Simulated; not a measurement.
**Structural relaxation of random alloy of the wurtzite AlN-BN line, x = 0.2778 (72 atoms)**

How does random alloy of the wurtzite AlN-BN line, x = 0.2778 (72 atoms) relax, and what do bonds, charges and levels look like afterwards?

Method: Kohn-Sham DFT, PBE, PAW (set soft_2), plane waves.

### 1. The starting structure

The cell holds 72 atoms: 10 B, 36 N and 26 Al. Its edges and angles: a = 8.915 Å, b = 8.915 Å, c = 9.601 Å, α = 90.0°, β = 90.0°, γ = 120.0°. It derives from AlN (wurtzite AlN-BN) and BN, repeated 3×3×2. Wurtzite AlN-BN: 72 atoms, 10 of 36 Al sites given to B at random, cell and internal coordinates interpolated linearly between the end members (Vegard's rule); not relaxed, displaced by a Gaussian of 0.02 Å. Lattice constants are starting values near those of PBE.

Structure file:

```xyz
72
Lattice="8.9146 0.0000 0.0000 -4.4573 7.7203 0.0000 0.0000 0.0000 9.6008" Properties=species:S:1:pos:R:3 pbc="T T T"
B    -4.4249    7.7081    9.5902
N    -0.0215    1.7329    0.5257
Al    0.0349    1.7004    2.4065
N    -0.0050    0.0293    2.9307
Al    4.4508    7.7126    4.8230
N    -0.0220    1.7122    5.3546
Al    0.0008    1.7273    7.1786
N     0.0229    0.0181    7.7824
Al   -1.4677    2.5597    9.5983
N    -1.5045    4.2837    0.5824
Al   -1.4996    4.2811    2.3865
N     7.4119    2.5600    2.9717
Al    7.4065    2.5781    4.8336
N    -1.4709    4.2852    5.3544
Al   -1.5007    4.3229    7.2016
N     7.4161    2.5773    7.8143
Al   -2.9691    5.1592    0.0060
N    -2.9786    6.8396    0.5648
B    -2.9757    6.8742    2.4170
N    -2.9529    5.1526    2.9897
B     5.9280    5.1719    4.8107
N    -2.9774    6.8722    5.3707
B    -2.9489    6.8929    7.2443
N     5.9152    5.1180    7.7623
B     2.9748    0.0175    0.0063
N     2.9311    1.7095    0.5883
B     2.9761    1.7309    2.3958
N     2.9675    0.0037    2.9802
Al    2.9755    0.0024    4.7869
N     2.9791    1.7181    5.3948
Al    2.9955    1.7193    7.1931
N     2.9588    0.0085    7.7739
B     1.4789    2.5743    9.5884
N     1.4997    4.2801    0.5963
Al    1.4939    4.3009    2.3783
N     1.4891    2.5882    2.9529
Al    1.4805    2.5741    4.7729
N     1.4921    4.3060    5.3550
Al    1.4928    4.2628    7.1998
N     1.4534    2.5959    7.7806
B    -0.0005    5.1314    0.0254
N     0.0393    6.8254    0.5965
B     0.0325    6.8692    2.3762
N     0.0173    5.1433    2.9599
Al   -0.0246    5.1578    4.8162
N    -0.0125    6.8729    5.3493
Al    0.0160    6.8634    7.1968
N    -0.0021    5.1643    7.7874
Al    5.9536    0.0028    0.0015
N     5.9555    1.7202    0.5855
Al    5.9369    1.6669    2.4209
N     5.9868    0.0088    2.9700
Al    1.4831    7.7179    4.8008
N     5.9206    1.7053    5.3522
Al    5.9481    1.7097    7.2105
N     5.9395    0.0198    7.7766
B     4.5012    2.5355    9.5878
N     4.4754    4.3397    0.5668
Al    4.4582    4.2845    2.4268
N     4.4515    2.5871    2.9656
Al    4.4319    2.5797    4.8105
N     4.4832    4.2868    5.3598
Al    4.4685    4.2939    7.2061
N     4.4559    2.5966    7.7798
Al    3.0097    5.1690    0.0132
N     2.9390    6.8745    0.5802
Al    2.9878    6.8833    2.3921
N     2.9880    5.1356    3.0111
Al    2.9449    5.1117    4.7674
N     2.9537    6.8401    5.4113
Al    2.9650    6.8356    7.2228
N     2.9598    5.1221    7.7899
```

What the set-up can't give: The host structure and its lattice constant were typed by rule, without a check against the phase diagram.

### 2. Single point at the start

A single point comes first, to see the forces before anything moves.

Input file input.yaml:

```yaml
crystal:
  lattice:
    - [8.91462, 0.0, 0.0]
    - [-4.45731, 7.72029, 0.0]
    - [0.0, 0.0, 9.60076]
  atoms:
    - { symbol: B, position: [0.00285, 0.99842, 0.9989] }
    - { symbol: "N", position: [0.10982, 0.22446, 0.05476] }
    - { symbol: Al, position: [0.11404, 0.22025, 0.25066] }
    - { symbol: "N", position: [0.00133, 0.00379, 0.30526] }
    [... 62 atom lines left out ...]
    - { symbol: Al, position: [0.78095, 0.89159, 0.24916] }
    - { symbol: "N", position: [0.66779, 0.66521, 0.31363] }
    - { symbol: Al, position: [0.6614, 0.66211, 0.49656] }
    - { symbol: "N", position: [0.77433, 0.88599, 0.56363] }
    - { symbol: Al, position: [0.77531, 0.88541, 0.75232] }
    - { symbol: "N", position: [0.66375, 0.66346, 0.81138] }
kpoints:
  mp_grid: { grid: [2, 2, 2] }
hamiltonian:
  xc: pbe
scf:
  occupations: { method: fermi_dirac, width: 0.025 }
output:
  forces: true
```

Run with:

```bash
> dft run input.yaml --threads 4 --pin off --max-ram 8192MiB --backend cpu --events-out ev --progress --plain --runs-dir out
```

Numbers of over 12 decimals in the logs are rounded to 6 here.

The program printed:

```text
Engine: dft, aarch64-unknown-linux-gnu
Pseudopotentials: kind: paw
Pseudopotential: B, paw, valence charge 3, recommended cutoff 420 eV (normal), B.paw
Pseudopotential: N, paw, valence charge 5, recommended cutoff 420 eV (normal), N.paw
Pseudopotential: Al, paw, valence charge 3, recommended cutoff 420 eV (normal), Al.paw
[... 5 lines on functional and potentials left out ...]
Crystal: 72 atoms, lattice volume = 660.757 Å³
Basis set: ecut = 420 eV, 12903 PW (Γ), exchange–correlation on 120×120×144 points (8 copies of the dense FFT grid, shifted against one another)
Bands: 216, of which v1, the nominal top of the filled ones, is band 144 counted from 1 (143 counted from 0)
Symmetry: 1 space group operations
Space group: P1 (ITA 1), of the structure as read, at distance tolerance 8.7e-5 Å
k-points: 8
[... 7 lines on functional and potentials left out ...]
Initial density: superposition of atomic densities (neutral atoms: chi_scale 0, normalization atom), corrected by the library's trained network
Initial wavefunctions: pseudopotential atomic-orbital guess
Functional: x = pbe(κ = 0.804, μ = 0.219515), c = pbe(β = 0.066725)
SCF iter   1: F=—  HF=-29422.908290 eV  |F-HF|=—  |Δ(HF+E_count)|=         —  Δρ=3.16e-3  dr2=2.24e-1  ethr=1.77e-3  ⟨swp⟩=5.4  Hψ=7484  notcnv=0  defer=319
preconditioner: auto → Resta (q_TF=auto, 2.376 Å⁻¹)  ε∞=4.3  [insulator: Δε(μ)=4.574 eV  Ē_g=13.503 eV  σ=0.025 eV  W_gap=1.00  n_scr=144 (ndim 8)  ℏωp=24.5 eV  f_vac=0.000  D(μ)=0.00/eV (n_scr^D=0)  ε∞_Penn≈4.3]
SCF iter   2: F=—  HF=-29422.874650 eV  |F-HF|=—  |Δ(HF+E_count)|=   3.36e-2  Δρ=1.61e-3  dr2=8.43e-2  ethr=7.79e-5  ⟨swp⟩=1.4  Hψ=2006  notcnv=0  defer=479
SCF iter   3: F=—  HF=-29422.855315 eV  |F-HF|=—  |Δ(HF+E_count)|=   1.93e-2  Δρ=4.70e-4  dr2=3.46e-3  ethr=2.93e-5  ⟨swp⟩=3.2  Hψ=2082  notcnv=0  defer=109
automatic band count: iteration 3 solves 166 bands in place of 216: the levels show a gap, and the empty bands left out lie too high to hold charge; the band table lists the bands solved (type scf.n_extra_bands for more)
SCF iter   4: F=—  HF=-29422.854273 eV  |F-HF|=—  |Δ(HF+E_count)|=   1.04e-3  Δρ=1.32e-4  dr2=1.47e-4  ethr=1.20e-6  ⟨swp⟩=2.2  Hψ=1954  notcnv=0  defer=109
SCF iter   5: F=—  HF=-29422.854245 eV  |F-HF|=—  |Δ(HF+E_count)|=   2.76e-5  Δρ=3.39e-5  dr2=8.35e-6  ethr=5.09e-8  ⟨swp⟩=2.0  Hψ=2284  notcnv=0  defer=109
SCF iter   6: F=—  HF=-29422.852748 eV  |F-HF|=—  |Δ(HF+E_count)|=   1.50e-3  Δρ=1.13e-5  dr2=7.48e-7  ethr=2.90e-9  ⟨swp⟩=2.0  Hψ=2480  notcnv=0  defer=124
SCF iter   7: F=-29422.852748 eV  HF=-29422.852748 eV  |F-HF|=1.24e-8  |Δ(HF+E_count)|=   8.10e-8  Δρ=2.26e-6  dr2=3.74e-8  ethr=3.47e-11  ⟨swp⟩=4.0  Hψ=4495  notcnv=0
SCF 1 converged in 7 iterations: F = -29422.852748 eV  dr2 = 3.74e-8
  greatest PAW one-centre occupation: 0.798 electrons in one spin orbital (limit 2), on the N atom at site 67 (counted from 0), in its partial waves of l = 0
SCF converged after 7 iterations
Free energy (F): -29422.852748 eV
Harris-Foulkes:  -29422.852748 eV  (|F-HF|=1.24e-8)
Internal energy: -29422.852748 eV  (E = F + TS)
E sigma→0 (E₀):  -29422.852748 eV
Fermi energy:    10.073937 eV
--- Per-component energies (eV) ---
  E_band       = 587.917522
  E_kinetic    = 5952.407833
  E_local      = -7735.649217  (includes V_loc(G=0)·N_el)
  E_nonlocal   = 2031.376787
  E_hartree    = 2563.811695
  E_xc         = -3570.409113
  E_vxc        = -3952.019553  (∫ρ·V_xc dr)
  E_paw        = -17546.597381  (= ΣΔE_a)
  E_vpaw       = -835.827564  (= ΣTr[D̂ρ^β])
  E_aug_tail   = 0.003559  (compensation charges beyond the density's cutoff)
  E_ewald      = -11117.796911
  E_smearing   = -0.000000  (= −TS)
  E_closure    = -0.000000  (closes the sum)
  Σ components = -29422.852748   (vs F -29422.852748, Δ=0.00e0)
--- Forces (eV/Å), atoms counted from 1 ---
  atom   1  B      0.40795790     0.61438934    -0.45740693
  atom   2  N      4.74188860    -2.76712893    -0.81710299
  atom   3  Al    -0.24476361     0.87978175    -1.40824792
  atom   4  N      3.78955742    -2.97980621     0.59082050
  atom   5  Al    -0.50712385    -0.67304585    -0.72933183
  atom   6  N      0.56617477     0.20087342     0.29277781
  atom   7  Al    -0.25143592     0.10019825     0.99711764
  atom   8  N      2.98540701    -2.60011476     2.47579701
  atom   9  Al    -0.71060973     1.10179235    -0.27588955
  atom  10  N      3.58179015     1.76643006    -1.40930269
  atom  11  Al     1.01784797     0.59421503     0.42681531
  atom  12  N      0.55293309    -0.10334611     0.29609874
  atom  13  Al    -0.35553815    -0.09579181    -1.08201724
  atom  14  N     -3.63280067     1.92660327    -0.19129934
[...]
atom  71  Al     0.47575645     0.04655356     0.24772578
  atom  72  N      0.26398819     0.25867442    -0.09231579
  max |Σ_I F_I| component: 3.05e-4 eV/Å
```

The job ended after 18 s (4 threads of Arm Neoverse V1, shared host; peak memory 3.3 GiB).

The column dr2 measures how far the density is from self-consistency, as an energy; F and HF (Harris–Foulkes) agree once it is small.

Read from the output:

| Quantity | Value |
| --- | --- |
| free energy | -29422.8527 eV |
| free energy per atom | -408.6507 eV/atom |
| SCF cycles | 7 |
| r.m.s. force component | 1.572 eV/Å |
| longest force | 5.551 eV/Å |
| Fermi energy | 10.07 eV |

The r.m.s. force component of 1.6 eV/Å sets the starting point.

Length of the force by element:

```
element  coordination  atoms  mean length of the force (eV/Å)  spread  least   most
     Al           all     26                             1.09   0.489   0.36   2.10
      B           all     10                            0.600   0.216  0.277  0.985
      N           all     36                             3.27    1.72  0.381   5.55
```

### 3. Cell and atoms relaxed

The cell is relaxed with the atoms, since the starting lattice needn't suit this functional.

Edit input.yaml of step 2 so:

```diff
@@ -15 +15,5 @@
   forces: true
+relax:
+  f_tol: 0.04
+  max_steps: 150
+  cell: {}
```

The program printed:

```text
[...]
Crystal: 72 atoms, lattice volume = 660.757 Å³
Basis set: ecut = 420 eV, 12903 PW (Γ), exchange–correlation on 120×120×144 points (8 copies of the dense FFT grid, shifted against one another)
Bands: 216, of which v1, the nominal top of the filled ones, is band 144 counted from 1 (143 counted from 0)
Symmetry: 1 space group operations
[...]
k-points: 8
[...]
SCF iter   1: F=—  HF=-29422.908290 eV  |F-HF|=—  |Δ(HF+E_count)|=         —  Δρ=3.16e-3  dr2=2.24e-1  ethr=1.77e-3  ⟨swp⟩=5.4  Hψ=7484  notcnv=0  defer=319
[...]
SCF iter   7: F=-29422.852748 eV  HF=-29422.852748 eV  |F-HF|=1.29e-8  |Δ(HF+E_count)|=   8.25e-8  Δρ=2.25e-6  dr2=3.76e-8  ethr=3.47e-11  ⟨swp⟩=4.0  Hψ=4814  notcnv=0
SCF 1 converged in 7 iterations: F = -29422.852748 eV  dr2 = 3.76e-8
[...]
relax step   1: F+E_penalty+E_count = -29422.85274800 eV  Δ(F+E_penalty+E_count) = +0.000e0 eV  max|allowed force component| = 5.200e0 eV/Å  Δτ_max = 0.0000 Å  P = +9.847 GPa  Ω = 660.757 Å³  (7 SCF iters, dr2 threshold 1.00e-7 eV, accepted)
[... from here on, the SCF cycles and remarks between the steps are left out ...]
relax step   2: F+E_penalty+E_count = -29433.55376503 eV  Δ(F+E_penalty+E_count) = -1.070e1 eV  max|allowed force component| = 2.989e0 eV/Å  Δτ_max = 0.1956 Å  P = +5.443 GPa  Ω = 657.308 Å³  energy of the carried Pulay correction = +1.188e-2 eV  (7 SCF iters, dr2 threshold 7.20e-6 eV, accepted)
relax step   3: F+E_penalty+E_count = -29437.22540294 eV  Δ(F+E_penalty+E_count) = -3.672e0 eV  max|allowed force component| = 1.830e0 eV/Å  Δτ_max = 0.2000 Å  P = +0.317 GPa  Ω = 667.939 Å³  energy of the carried Pulay correction = -2.453e-2 eV  (6 SCF iters, dr2 threshold 7.20e-6 eV, accepted)
relax step   4: F+E_penalty+E_count = -29437.76672463 eV  Δ(F+E_penalty+E_count) = -5.413e-1 eV  max|allowed force component| = 2.269e-1 eV/Å  Δτ_max = 0.1115 Å  P = +0.116 GPa  Ω = 666.377 Å³  energy of the carried Pulay correction = -1.921e-2 eV  (7 SCF iters, dr2 threshold 7.20e-6 eV, accepted)
relax step   5: F+E_penalty+E_count = -29437.79020822 eV  Δ(F+E_penalty+E_count) = -2.348e-2 eV  max|allowed force component| = 1.007e-1 eV/Å  Δτ_max = 0.0305 Å  P = +0.055 GPa  Ω = 666.996 Å³  energy of the carried Pulay correction = -2.132e-2 eV  (6 SCF iters, dr2 threshold 3.22e-6 eV, accepted)
relax step   6: F+E_penalty+E_count = -29437.80163514 eV  Δ(F+E_penalty+E_count) = -1.143e-2 eV  max|allowed force component| = 1.219e-1 eV/Å  Δτ_max = 0.0640 Å  P = +0.033 GPa  Ω = 667.364 Å³  energy of the carried Pulay correction = -2.257e-2 eV  (7 SCF iters, dr2 threshold 6.33e-7 eV, accepted)
relax step   7: F+E_penalty+E_count = -29437.80906091 eV  Δ(F+E_penalty+E_count) = -7.426e-3 eV  max|allowed force component| = 1.395e-1 eV/Å  Δτ_max = 0.0154 Å  P = +0.015 GPa  Ω = 667.605 Å³  energy of the carried Pulay correction = -2.339e-2 eV  (6 SCF iters, dr2 threshold 9.28e-7 eV, accepted)
relax step   8: F+E_penalty+E_count = -29437.85910422 eV  Δ(F+E_penalty+E_count) = -5.004e-2 eV  max|allowed force component| = 6.639e-1 eV/Å  Δτ_max = 0.2000 Å  P = +0.147 GPa  Ω = 670.028 Å³  energy of the carried Pulay correction = -3.161e-2 eV  (7 SCF iters, dr2 threshold 1.22e-6 eV, accepted)
relax step   9: F+E_penalty+E_count = -29437.85116206 eV  Δ(F+E_penalty+E_count) = +7.942e-3 eV  max|allowed force component| = 8.778e-1 eV/Å  Δτ_max = 0.1949 Å  P = +0.281 GPa  Ω = 673.112 Å³  energy of the carried Pulay correction = -4.203e-2 eV  (7 SCF iters, dr2 threshold 7.20e-6 eV, accepted)
relax step  10: F+E_penalty+E_count = -29437.97464064 eV  Δ(F+E_penalty+E_count) = -1.235e-1 eV  max|allowed force component| = 1.036e0 eV/Å  Δτ_max = 0.1918 Å  P = +0.034 GPa  Ω = 674.806 Å³  energy of the carried Pulay correction = -4.773e-2 eV  (7 SCF iters, dr2 threshold 7.20e-6 eV, accepted)
relax step  11: F+E_penalty+E_count = -29438.14167717 eV  Δ(F+E_penalty+E_count) = -1.670e-1 eV  max|allowed force component| = 4.609e-1 eV/Å  Δτ_max = 0.0789 Å  P = -0.337 GPa  Ω = 675.538 Å³  energy of the carried Pulay correction = -5.019e-2 eV  (6 SCF iters, dr2 threshold 7.20e-6 eV, accepted)
relax step  12: F+E_penalty+E_count = -29438.15609092 eV  Δ(F+E_penalty+E_count) = -1.441e-2 eV  max|allowed force component| = 3.957e-1 eV/Å  Δτ_max = 0.0167 Å  P = -0.295 GPa  Ω = 675.541 Å³  energy of the carried Pulay correction = -5.020e-2 eV  (4 SCF iters, dr2 threshold 7.20e-6 eV, accepted)
relax step  13: F+E_penalty+E_count = -29438.20758650 eV  Δ(F+E_penalty+E_count) = -5.150e-2 eV  max|allowed force component| = 1.319e-1 eV/Å  Δτ_max = 0.0742 Å  P = -0.017 GPa  Ω = 675.186 Å³  energy of the carried Pulay correction = -4.901e-2 eV  (6 SCF iters, dr2 threshold 7.20e-6 eV, accepted)
relax step  14: F+E_penalty+E_count = -29438.21090707 eV  Δ(F+E_penalty+E_count) = -3.321e-3 eV  max|allowed force component| = 2.711e-2 eV/Å  Δτ_max = 0.0120 Å  P = -0.022 GPa  Ω = 675.280 Å³  energy of the carried Pulay correction = -4.932e-2 eV  (5 SCF iters, dr2 threshold 1.09e-6 eV, accepted)
relax step  15: F+E_penalty+E_count = -29438.27871533 eV  Δ(F+E_penalty+E_count) = -6.781e-2 eV  max|allowed force component| = 2.701e-2 eV/Å  Δτ_max = 0.0000 Å  P = +0.166 GPa  Ω = 675.280 Å³  stress off target by 2.57e-1 GPa  SCF on the basis re-selected at this cell (its energy is not comparable with the rows above)  (6 SCF iters)
relax step  16: F+E_penalty+E_count = -29438.27735382 eV  Δ(F+E_penalty+E_count) = +1.362e-3 eV  max|allowed force component| = 8.326e-3 eV/Å  Δτ_max = 0.0057 Å  P = +0.001 GPa  Ω = 675.871 Å³  energy of the carried Pulay correction = -2.089e-3 eV  (6 SCF iters, dr2 threshold 1.66e-7 eV, accepted)
relax step  17: F+E_penalty+E_count = -29438.27938908 eV  Δ(F+E_penalty+E_count) = -2.035e-3 eV  max|allowed force component| = 8.304e-3 eV/Å  Δτ_max = 0.0000 Å  P = +0.002 GPa  Ω = 675.871 Å³  stress off target by 1.80e-2 GPa  SCF on the basis re-selected at this cell (its energy is not comparable with the rows above)  (5 SCF iters)
[...]
SCF converged after 5 iterations
Free energy (F): -29438.279389 eV
[...]
Internal energy: -29438.279389 eV  (E = F + TS)
E sigma→0 (E₀):  -29438.279389 eV
Fermi energy:    10.197625 eV
[...]
--- Forces (eV/Å), atoms counted from 1 ---
  atom   1  B      0.00446970    -0.00075297    -0.00272922
  atom   2  N     -0.00343875    -0.00161035    -0.00017093
  atom   3  Al     0.00301600    -0.00356196    -0.00473219
  atom   4  N      0.00193235    -0.00027635     0.00206707
  atom   5  Al     0.00130424    -0.00050234    -0.00233247
  atom   6  N     -0.00046846    -0.00269739     0.00065808
  atom   7  Al     0.00056524    -0.00074754     0.00418583
  atom   8  N      0.00098617    -0.00237919     0.00133279
  atom   9  Al    -0.00246603    -0.00178403     0.00139428
  atom  10  N      0.00341420     0.00528287    -0.00149427
  atom  11  Al    -0.00243490    -0.00079465    -0.00113763
  atom  12  N      0.00062500     0.00013786     0.00244708
  atom  13  Al     0.00335745     0.00140307    -0.00180823
  atom  14  N     -0.00291324     0.00198843    -0.00055565
[...]
atom  71  Al     0.00099743     0.00456167     0.00017170
  atom  72  N     -0.00072068    -0.00047183     0.00015384
  max |Σ_I F_I| component: 9.32e-5 eV/Å
--- Stress (GPa, compression-positive) ---
       -0.000331       0.004990       0.001009
        0.004995       0.016298       0.002780
        0.001019       0.002758      -0.009692
  P = ⅓ Tr σ = 0.0021 GPa (0.021 kbar)
--- Relaxed structure (15 steps of the walk, 15 accepted, 2 SCFs on fresh bases) ---
  F+E_penalty+E_count = -29438.27938908 eV   max|allowed force component| = 8.304e-3 eV/Å   (the final SCF, on the basis selected at the relaxed cell)
  cell:  # Å, volume = 675.8706 Å³
    - [9.008744, 0.020646, -0.040137]
    - [-4.486492, 7.858239, 0.037750]
    - [-0.043226, 0.021988, 9.534924]
  atoms:
    - { symbol: B, position: [0.00782694, 0.990290, 0.998683] }
    - { symbol: N, position: [0.112571, 0.196369, 0.042246] }
    - { symbol: Al, position: [0.117847, 0.212911, 0.242068] }
    - { symbol: N, position: [0.017011, -0.010647, 0.307208] }
[...]
- { symbol: N, position: [0.667670, 0.662226, 0.804579] }
```

Run time: 6.4 min. Hardware: 4 threads; peak memory 3.5 GiB.

Relaxation path:

```
step  energy less that of the first step (eV)  largest force component (eV/Å)  pressure (GPa)  volume (Å³)
   1                                   0.0000                          5.1996            9.85       660.76
   2                                 -10.7010                          2.9893            5.44       657.31
   3                                 -14.3727                          1.8303            0.32       667.94
   4                                 -14.9140                          0.2269            0.12       666.38
   5                                 -14.9375                          0.1007            0.06       667.00
   6                                 -14.9489                          0.1219            0.03       667.36
   7                                 -14.9563                          0.1395            0.02       667.60
   8                                 -15.0064                          0.6639            0.15       670.03
   9                                 -14.9984                          0.8778            0.28       673.11
  10                                 -15.1219                          1.0356            0.03       674.81
  11                                 -15.2889                          0.4609           -0.34       675.54
  12                                 -15.3033                          0.3957           -0.29       675.54
  13                                 -15.3548                          0.1319           -0.02       675.19
  14                                 -15.3582                          0.0271           -0.02       675.28
 15*                                 -15.4260                          0.0270            0.17       675.28
  16                                 -15.4246                          0.0083            0.00       675.87
 17*                                 -15.4266                          0.0083            0.00       675.87
```

Relaxation steps marked * repeat the geometry before them on a plane-wave basis chosen anew for their cell, so energy and pressure can jump there.

```
     cell as run  before   after  change
           a (Å)   8.915   9.009  +1.1 %
           b (Å)   8.915   9.049  +1.5 %
           c (Å)   9.601   9.535  -0.7 %
           α (°)   90.00   89.52  -0.5 %
           β (°)   90.00   90.51  +0.6 %
           γ (°)  120.00  119.59  -0.3 %
volume (Å³/atom)    9.18    9.39  +2.3 %
```

The atoms that moved most (Å, as changes of fractional coordinates times the final cell):

```
atom      dx      dy      dz  length
 B33   0.001  -0.578  -0.057   0.581
 B57   0.326   0.285  -0.140   0.455
 N42  -0.342   0.277   0.115   0.455
 N34  -0.182   0.314  -0.123   0.383
 N40   0.060  -0.132   0.297   0.331
 N32  -0.162  -0.139   0.251   0.329
 N26  -0.251  -0.185   0.054   0.316
 N66   0.264   0.119  -0.114   0.311
```

The relaxation changed the energy by -214 meV/atom, and atoms moved by 0.21 Å r.m.s., 0.58 Å at most.

[end of part 1 of 3]

[Logs are printed without paths, hosts, clocks, repeated set-up lines and the standing remarks that a program may print on its own settings, such as how far it seeks lower states.]

[Hosts, paths, dates, database ids (printed as entryN), source tags and the programs' standing remarks are cut or masked in the printed files.]
